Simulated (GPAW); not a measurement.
# 2H-TiBr2 monolayer: simulated STM images, part 2 of 2

Aim: Tersoff-Hamann images of 2H-TiBr2 monolayer at several biases.

GPAW 26.7.0; GPAW, PAW setups; layer in a repeated cell with vacuum, relaxation of atoms and in-plane cell (the session's first sound run).

So far. Step 2 (Relaxation): The relaxation lowered the energy of the cell by 0.189 eV (energies extrapolated to zero smearing; the optimiser's log prints free energies). The largest force left on a free atom is 0.0056 eV/Å.

**3. The slab's potential (continued)**

Level of this step: GPAW, PAW setups; slab in vacuum (GPAW).

Local density of states summed over the bias window over a1 and a2. Sample bias -1 V, constant height 4.0 Å over the top atom.

Values in units of 1e-6 arbitrary, 16 rows by 16 columns:
```
2.1 2.0 2.0 2.1 2.2 2.3 2.4 2.4 2.4 2.4 2.3 2.2 2.1 2.0 2.0 2.1
2.0 2.0 2.1 2.3 2.4 2.5 2.5 2.5 2.5 2.5 2.4 2.3 2.1 2.0 2.0 2.0
2.1 2.1 2.3 2.4 2.6 2.6 2.6 2.6 2.6 2.6 2.4 2.3 2.1 2.1 2.0 2.0
2.1 2.2 2.4 2.6 2.6 2.7 2.7 2.7 2.6 2.6 2.4 2.2 2.1 2.1 2.1 2.1
2.2 2.3 2.5 2.6 2.7 2.7 2.7 2.7 2.6 2.5 2.3 2.2 2.2 2.2 2.2 2.2
2.3 2.4 2.5 2.6 2.7 2.7 2.7 2.6 2.5 2.4 2.3 2.2 2.2 2.3 2.2 2.2
2.4 2.4 2.5 2.6 2.7 2.7 2.6 2.5 2.4 2.4 2.3 2.3 2.3 2.3 2.3 2.3
2.4 2.4 2.5 2.6 2.6 2.6 2.5 2.4 2.4 2.3 2.3 2.3 2.3 2.3 2.3 2.3
2.4 2.4 2.5 2.6 2.6 2.5 2.4 2.4 2.3 2.3 2.3 2.3 2.3 2.3 2.3 2.3
2.3 2.3 2.4 2.4 2.4 2.3 2.3 2.3 2.3 2.3 2.3 2.3 2.3 2.3 2.3 2.3
2.2 2.2 2.3 2.3 2.2 2.2 2.2 2.3 2.3 2.3 2.3 2.3 2.3 2.3 2.3 2.2
2.1 2.1 2.1 2.1 2.1 2.2 2.2 2.3 2.3 2.3 2.3 2.3 2.3 2.3 2.2 2.2
2.1 2.0 2.0 2.1 2.1 2.2 2.3 2.3 2.3 2.3 2.3 2.3 2.3 2.3 2.2 2.1
2.0 2.0 2.0 2.0 2.1 2.2 2.2 2.3 2.3 2.3 2.3 2.3 2.2 2.2 2.1 2.0
2.1 2.1 2.0 2.0 2.1 2.2 2.2 2.3 2.3 2.3 2.3 2.2 2.2 2.1 2.0 2.0
2.1 2.1 2.0 2.1 2.1 2.2 2.3 2.4 2.4 2.4 2.3 2.2 2.1 2.1 2.0 2.1
```
Columns: a1 from 0 to 0.938; rows upwards: a2 from 0 to 0.938.

Tip height over the top atom over a1 and a2. Sample bias 1.5 V, constant current at the mean current 4.0 Å over the top atom.

Ten even steps from '_' (3.984 Å) to '@' (4.023 Å):
```
____..--==++********++==--..____
__..--==++**##%%##**++==--..____
..--==++++##%%%%##++++==--..____
--==++++**%%@@%%**++++==--..__..
++++**##%%@@@@%%##**++++--....--
++**##%%@@@@@@%%##**++==..__..==
++**%%%%%%%%%%%%**++==::____::==
++**####**####**++==--::..::--==
++****++++****++======----======
++++++++++++++==--====--====--==
++========++==::::--------::::==
------------..__..--==--..__..--
............____::====::____....
__________....::--==--::....____
________..--============--..____
______..--++++++++++++++--..____
```
Columns: a1 from 0 to 0.938; rows upwards: a2 from 0 to 0.938.

Local density of states summed over the bias window over a1 and a2. Sample bias 1.5 V, constant height 4.0 Å over the top atom.

Values in units of 1e-5 arbitrary, 16 rows by 16 columns:
```
3.1 3.2 3.2 3.2 3.3 3.3 3.3 3.3 3.3 3.3 3.3 3.3 3.2 3.2 3.2 3.1
3.2 3.2 3.2 3.3 3.3 3.3 3.3 3.4 3.3 3.3 3.3 3.3 3.2 3.2 3.2 3.1
3.2 3.2 3.3 3.3 3.3 3.3 3.4 3.4 3.3 3.3 3.3 3.3 3.2 3.2 3.2 3.2
3.2 3.3 3.3 3.3 3.3 3.4 3.4 3.4 3.3 3.3 3.3 3.3 3.2 3.2 3.2 3.2
3.3 3.3 3.3 3.3 3.4 3.4 3.4 3.4 3.3 3.3 3.3 3.3 3.2 3.2 3.2 3.2
3.3 3.3 3.3 3.4 3.4 3.4 3.4 3.4 3.3 3.3 3.3 3.3 3.2 3.2 3.2 3.3
3.3 3.3 3.4 3.4 3.4 3.4 3.4 3.4 3.3 3.3 3.3 3.2 3.2 3.2 3.2 3.3
3.3 3.3 3.3 3.3 3.3 3.3 3.3 3.3 3.3 3.3 3.2 3.2 3.2 3.2 3.2 3.3
3.3 3.3 3.3 3.3 3.3 3.3 3.3 3.3 3.3 3.3 3.3 3.2 3.2 3.3 3.3 3.3
3.3 3.3 3.3 3.3 3.3 3.3 3.3 3.3 3.2 3.3 3.3 3.2 3.3 3.3 3.2 3.3
3.3 3.3 3.3 3.3 3.3 3.3 3.3 3.2 3.2 3.2 3.2 3.2 3.2 3.2 3.2 3.3
3.2 3.2 3.2 3.2 3.2 3.2 3.2 3.2 3.2 3.2 3.3 3.2 3.2 3.2 3.2 3.2
3.2 3.2 3.2 3.2 3.2 3.2 3.2 3.2 3.2 3.3 3.3 3.2 3.2 3.2 3.2 3.2
3.2 3.2 3.2 3.2 3.2 3.2 3.2 3.2 3.2 3.3 3.2 3.2 3.2 3.2 3.2 3.2
3.1 3.1 3.1 3.2 3.2 3.2 3.3 3.3 3.3 3.3 3.3 3.3 3.2 3.2 3.2 3.1
3.1 3.1 3.2 3.2 3.2 3.3 3.3 3.3 3.3 3.3 3.3 3.3 3.2 3.2 3.2 3.1
```
Columns: a1 from 0 to 0.938; rows upwards: a2 from 0 to 0.938.

The layer is gapped, so the Fermi level lies somewhere inside the gap, set by smearing and numerics, and these work functions are no property of the material; the band edges below the vacuum level are. The potential is flat to 1.2e-5 eV/Å where it is read, so the vacuum is wide enough.

**4. Summary of results**

| Item | Value |
| --- | --- |
| work function, upper and lower face (Fermi level placed in the gap by the smearing) | 3.540 and 3.545 eV |
| ionisation energy from the upper face (highest filled level on the mesh) | 3.89 eV |
| electron affinity from the upper face (lowest empty Kohn-Sham level on the mesh) | 3.10 eV |
| dipole along the normal | 2.7e-4 e Å |
| corrugation at -2 V | 0.164 Å |
| corrugation at -1 V | 0.152 Å |
| corrugation at 1.5 V | 0.0393 Å |

What this shows: The corrugation at constant current is largest at -2 V, where the tip height varies by 0.16 Å over the cell. Negative sample bias images filled states, positive bias empty ones. The levels nearest the Fermi level on the mesh lie 0.792 eV apart, so the slab is gapped there: the smearing puts the Fermi level inside the gap, and from either face the ionisation energy is the work function plus 0.35 eV. Both are Kohn-Sham levels on the mesh, and semilocal gaps are too small, so the affinity tends to come out too large and the ionisation energy too small. The images are of Tersoff-Hamann type: an s-wave tip, no tip-sample forces, heights closer than in a microscope. The starting lattice was a guess from atomic radii; the relaxation moved it by -4 %. Biases count from a Fermi level whose place in the gap is arbitrary, so only their reach past the band edges has a meaning. The small printed dipole stands for a step of -4.7 meV from the lower to the upper face, and the probes find -5.3 meV; values this small are near the numerical noise of both. The layer's cell and atoms come from the relaxation; spin-orbit coupling and temperature are left out.

Measured cost of the runs behind these results (GPAW, PBE, TiBr2, 3 atoms, k-mesh 9×9), all on 1 thread of Intel Xeon Platinum 8375C at 2.90GHz (Ice Lake), shared host:

| run | cutoff | wall time |
| --- | --- | --- |
| relaxation | 600 eV | 3.5 min |
| whole script | 400 eV | 40 s |

[Logs are printed without paths, hosts, clocks, repeated set-up lines and the standing remarks that a program may print on its own settings, such as how far it seeks lower states.]

[Hosts, paths, dates, database ids (printed as entryN), source tags and the programs' standing remarks are cut or masked in the printed files.]
